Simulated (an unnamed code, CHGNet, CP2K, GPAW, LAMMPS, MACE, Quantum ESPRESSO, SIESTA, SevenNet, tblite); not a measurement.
# CP2K on glassy 62SiO2-21B2O3-8Na2O-8MgO (mol %) (80 atoms): settings against a plane-wave reference, part 2 of 2

How do the settings of CP2K change the result for glassy 62SiO2-21B2O3-8Na2O-8MgO (mol %) (80 atoms)? A plane-wave run serves as the yardstick.

Program: CP2K 2026.2; the method stands at each step. Banners, paths, timers and routine set-up lines are dropped from the logs unmarked, and long logs keep their key lines alone; longer cuts are marked.

So far. Step 2 (PBE, DZVP-MOLOPT-SR, 1200/50 Ry, OT DIIS): Forces lie 15 % from the reference's. Step 3 (PBE, DZVP-MOLOPT-SR, 1200/50 Ry, TC2 filter 1e-06, SCF …): Against the first run (15 %), the force difference from the reference is 17 % (8 SCF steps against 36).

## 4. PBE, DZVP-MOLOPT-SR, 420/50 Ry, OT DIIS

Method: Kohn-Sham DFT, PBE, GTH-PBE pseudopotentials, Gaussian and plane waves, DZVP-MOLOPT-SR-GTH, orbital transformation.

input.inp reads:

```
&GLOBAL
  PROJECT cell
  RUN_TYPE ENERGY_FORCE
  PRINT_LEVEL LOW
&END GLOBAL
&FORCE_EVAL
  METHOD QS
  STRESS_TENSOR ANALYTICAL
  &DFT
    BASIS_SET_FILE_NAME BASIS_MOLOPT
    POTENTIAL_FILE_NAME GTH_POTENTIALS
    &MGRID
      CUTOFF 420
      REL_CUTOFF 50
    &END MGRID
    &QS
      EPS_DEFAULT 1.0E-12
    &END QS
    &SCF
      SCF_GUESS ATOMIC
      EPS_SCF 1.0E-06
      MAX_SCF 30
      &OT
        MINIMIZER DIIS
        PRECONDITIONER FULL_ALL
        ENERGY_GAP 0.001
      &END OT
      &OUTER_SCF
        EPS_SCF 1.0E-06
        MAX_SCF 8
      &END OUTER_SCF
      &PRINT
        &RESTART OFF
        &END RESTART
      &END PRINT
    &END SCF
    &XC
      &XC_FUNCTIONAL PBE
      &END XC_FUNCTIONAL
    &END XC
    &PRINT
      &MULLIKEN ON
      &END MULLIKEN
      &HIRSHFELD ON
        SHAPE_FUNCTION DENSITY
      &END HIRSHFELD
      &MO_CUBES
        NHOMO 1
        NLUMO 4
        WRITE_CUBE F
      &END MO_CUBES
    &END PRINT
  &END DFT
  &SUBSYS
    &CELL
      A 9.86421 0.00000 0.00000
      B 0.00000 9.86421 0.00000
      C 0.00000 0.00000 9.86421
    &END CELL
    &COORD
      SCALED
      Si 0.34378 0.03819 0.50832
      Si 0.01744 0.04948 0.28871
      Si 0.67708 0.32850 0.48430
      Si 0.90288 0.65090 0.10724
      Si 0.92557 0.44759 0.34335
      Si 0.42980 0.53790 0.45150
      Si 0.13729 0.57099 0.52649
      Si 0.70200 0.04741 0.18205
      Si 0.08236 0.14721 0.59032
      Si 0.19358 0.55296 0.04996
      Si 0.74969 0.87094 0.66826
      Si 0.23030 0.69928 0.79496
      Si 0.11626 0.28482 0.13218
      Si 0.01629 0.91950 0.81418
      Si 0.61359 0.59713 0.14222
      B 0.37227 0.69479 0.20192
      B 0.43818 0.96871 0.24639
      B 0.49329 0.73133 0.66218
      B 0.88874 0.35509 0.69216
      B 0.16692 0.83451 0.40646
[... 56 atom lines left out ...]
      O 0.88224 0.83570 0.76258
      O 0.73583 0.95950 0.04205
      O 0.48364 0.00636 0.58803
      O 0.59361 0.43448 0.13143
    &END COORD
    &KIND Si
      BASIS_SET DZVP-MOLOPT-SR-GTH-q4
      POTENTIAL GTH-PBE-q4
    &END KIND
    &KIND B
      BASIS_SET DZVP-MOLOPT-SR-GTH-q3
      POTENTIAL GTH-PBE-q3
    &END KIND
    &KIND Na
      BASIS_SET DZVP-MOLOPT-SR-GTH-q9
      POTENTIAL GTH-PBE-q9
    &END KIND
    &KIND Mg
      BASIS_SET DZVP-MOLOPT-SR-GTH-q10
      POTENTIAL GTH-PBE-q10
    &END KIND
    &KIND O
      BASIS_SET DZVP-MOLOPT-SR-GTH-q6
      POTENTIAL GTH-PBE-q6
    &END KIND
  &END SUBSYS
  &PRINT
    &FORCES ON
    &END FORCES
    &STRESS_TENSOR ON
    &END STRESS_TENSOR
  &END PRINT
&END FORCE_EVAL
```

Launch:

```console
> OMP_NUM_THREADS=2 cp2k.psmp -i input.inp > output.txt
```

Numbers of over 12 decimals in the logs are rounded to 6 here.

Log:

```text
CP2K| version string:                                       CP2K version 2026.2
 CP2K| Input file name                                                 input.inp
 GLOBAL| Basis set file name                                        BASIS_MOLOPT
 GLOBAL| Potential file name                                      GTH_POTENTIALS
 GLOBAL| Run type                                                   ENERGY_FORCE
 GLOBAL| Total number of message passing processes                             1
 GLOBAL| Number of threads for this process                                    2
 TOTAL NUMBERS AND MAXIMUM NUMBERS
  Total number of            - Atomic kinds:                                   5
                             - Atoms:                                         80
[... lines left out ...]
 Number of electrons:                                                        440
[... lines left out ...]
  Step     Update method    Convergence         Total energy    Change
[... lines left out ...]
  Total energy:                                             -1194.388571
[... lines left out ...]
  Step     Update method    Convergence         Total energy    Change
[... lines left out ...]
  *** SCF run converged in     6 steps ***
[... lines left out ...]
  Total energy:                                             -1194.389809
[... lines left out ...]
  outer SCF loop converged in   2 iterations or   36 steps
[... lines left out ...]
  Total Charge                                                            0.000
 !-----------------------------------------------------------------------------!
  Eigenvalues of the occupied subspace spin            1
      -2.66993548     -2.58972983     -1.78425044     -1.76593172
      -1.75350849     -1.74347817     -1.44928576     -1.44825200
      -1.44439674     -1.36869237     -1.36778666     -1.36535817
[...]
0.13283195      0.13370793      0.14187884      0.16714407
 Fermi Energy [eV] :    4.548222
  Using OT eigensolver for additional unoccupied orbitals spin            1
  Lowest Eigenvalues of the unoccupied subspace spin            1
 OT| Eigensolver reached convergence in 271 iterations
       0.22336489      0.26534086      0.28119370      0.29399670
 HOMO - LUMO gap [eV] :    1.529846
 ENERGY| Total FORCE_EVAL ( QS ) energy [hartree]          -1194.389809
 FORCES| Atomic forces [hartree/bohr]
 FORCES|   Atom     x               y               z               |f|
 FORCES|      1  1.03535894E-02 -1.79858900E-02 -2.68137131E-02   3.39066993E-02
 FORCES|      2 -2.03836267E-02  1.54846347E-02  4.19147393E-02   4.91132520E-02
 FORCES|      3  9.24892980E-03 -2.13285610E-02  2.11382881E-02   3.14209713E-02
[...]
FORCES|     79 -2.25946135E-02 -1.41722495E-02  2.56395390E-03   2.67944598E-02
 FORCES|     80 -1.37107599E-02 -1.88181102E-02  6.61056827E-03   2.42034259E-02
 FORCES| Sum     5.78995488E-02 -4.64520719E-02  2.87801023E-02
 FORCES| Total atomic force                                       7.96143644E-02
 STRESS| Analytical stress tensor [bar]
 STRESS|                        x                   y                   z
 STRESS|      x       -9.23737902647E+03  -3.70466832209E+01  -7.30455792619E+03
 STRESS|      y       -3.70466832209E+01   6.63350287843E+03   4.47391084600E+03
 STRESS|      z       -7.30455792619E+03   4.47391084600E+03   2.79786456477E+04
 STRESS| 1/3 Trace                                             8.45825649988E+03
```

Compared with the plane-wave run:

```
r.m.s. force component                           : 1.047 eV/Å
r.m.s. difference of force components            : 451.4 meV/Å
longest difference of force vectors              : 4452 meV/Å
force difference over r.m.s. force               : 51.28 %
slope of forces against the reference's          : 1.075
correlation of force components                  : 0.9045
gap (highest filled to lowest empty level) : 1.53 eV
gap difference                                   : -0.2694 eV
pressure                                         : 0.8458 GPa
pressure difference                              : 0.6936 GPa
energy less the same-level run's                 : -8.857 meV/atom
r.m.s. force difference from the same-level run  : 392.4 meV/Å
```

This is a coarse setting, run to see what it loses.

Against the first run (15 %), the force difference from the reference is 51 %: the grid matters here.

The difference per atom is largest on Mg (4.3 eV/Å on average, against 1.2 on Na). The forces add up to 4.1 eV/Å instead of zero, usually a sign of too coarse a grid.

## 5. The ladder

Differences are against the plane-wave reference, forces as r.m.s. over components; share is that over the reference's r.m.s. force, slope the least-squares factor from reference forces to these. Total energies of different programs have different zeros and aren't compared.

| run | Δ force, r.m.s. (meV/Å) | share (%) | slope | Δ pressure (GPa) | Δ gap (eV) |
| --- | --- | --- | --- | --- | --- |
| reference | - | - | - | - | - |
| CP2K PBE, DZVP-MOLOPT-SR, 1200/50 Ry, OT DIIS | 131 | 14.9 | 1.067 | 0.644 | -0.265 |
| CP2K PBE, DZVP-MOLOPT-SR, 1200/50 Ry, TC2 filter 1e-06, SCF 1e-06 | 147 | 16.7 | 1.082 | 0.683 | - |
| CP2K PBE, DZVP-MOLOPT-SR, 420/50 Ry, OT DIIS (coarse) | 451 | 51.3 | 1.075 | 0.694 | -0.269 |

Rows marked coarse were listed beforehand as settings not expected to be converged; some can still land near the reference.

Mean charges by element (e), by run and scheme:

| run | scheme | Si | B | Na | Mg | O |
| --- | --- | --- | --- | --- | --- | --- |
| reference | Löwdin | +1.76 | +0.59 | +0.83 | +1.65 | -0.70 |
| CP2K PBE, DZVP-MOLOPT-SR, 1200/50 Ry, OT DIIS | Mulliken | +0.84 | +0.32 | +0.86 | +1.32 | -0.45 |
| CP2K PBE, DZVP-MOLOPT-SR, 1200/50 Ry, OT DIIS | Hirshfeld | +0.55 | +0.25 | +0.35 | +0.56 | -0.27 |
| CP2K PBE, DZVP-MOLOPT-SR, 1200/50 Ry, TC2 filter 1e-06, SCF 1e-06 | Mulliken | +0.85 | +0.32 | +0.86 | +1.32 | -0.45 |

The reference's Löwdin charges lack the electrons that the projection spills, 0.059 e an atom on average.

Within one program, basis, potentials and functional, energies share a zero. Each run against its twin at the usual cutoff or grid and solver:

| run | twin | Δ energy (meV/atom) | Δ force, r.m.s. (meV/Å) |
| --- | --- | --- | --- |
| CP2K PBE, DZVP-MOLOPT-SR, 1200/50 Ry, TC2 filter 1e-06, SCF 1e-06 | DZVP-MOLOPT-SR, 1200/50 Ry, OT DIIS | 0.0827 | 50.1 |
| CP2K PBE, DZVP-MOLOPT-SR, 420/50 Ry, OT DIIS | DZVP-MOLOPT-SR, 1200/50 Ry, OT DIIS | -8.86 | 392 |

## 6. Outcome

```
nearest in forces : CP2K PBE, DZVP-MOLOPT-SR, 1200/50 Ry, OT DIIS, 15 %
```

What this shows: The PBE runs in local orbitals, coarse settings apart, differ by 15 % (CP2K PBE, DZVP-MOLOPT-SR, 1200/50 Ry, OT DIIS) to 17 % (CP2K PBE, DZVP-MOLOPT-SR, 1200/50 Ry, TC2 filter 1e-06, SCF 1e-06); basis, grid and potentials can all enter. Runs with settings chosen to be coarse differ by 51 % (CP2K PBE, DZVP-MOLOPT-SR, 420/50 Ry, OT DIIS), their programs' other errors included. At the same functional, gaps differ from the reference's 1.80 eV by between -0.27 and -0.26 eV. Charges hang on scheme and program or settings: among these rows the mean for Si runs from +0.55 to +1.76 e. The quench rate of 50 K/ps is many orders above laboratory rates, so the cell is likely richer in defects and strain than a real sample. The network of bonds at the start is that of the classical potential that made the cell, and needn't be the one that DFT or experiment would give. The reference's stress is far from hydrostatic: its diagonal is -1.7, -0.2, 2.3 GPa, compression counted positive. The electronic-structure runs sample only Γ, in a cell whose shortest periodic width is 10 Å.

[Also dropped from logs without a mark: logging warnings of Python, and SIESTA's first energy breakdown and zero terms.]

[Logs are printed without paths, hosts, clocks, repeated set-up lines and the standing remarks that a program may print on its own settings, such as how far it seeks lower states.]

[Hosts, paths, dates, database ids (printed as entryN), source tags and the programs' standing remarks are cut or masked in the printed files.]

[This study's Quantum ESPRESSO runs used version 7.5.]
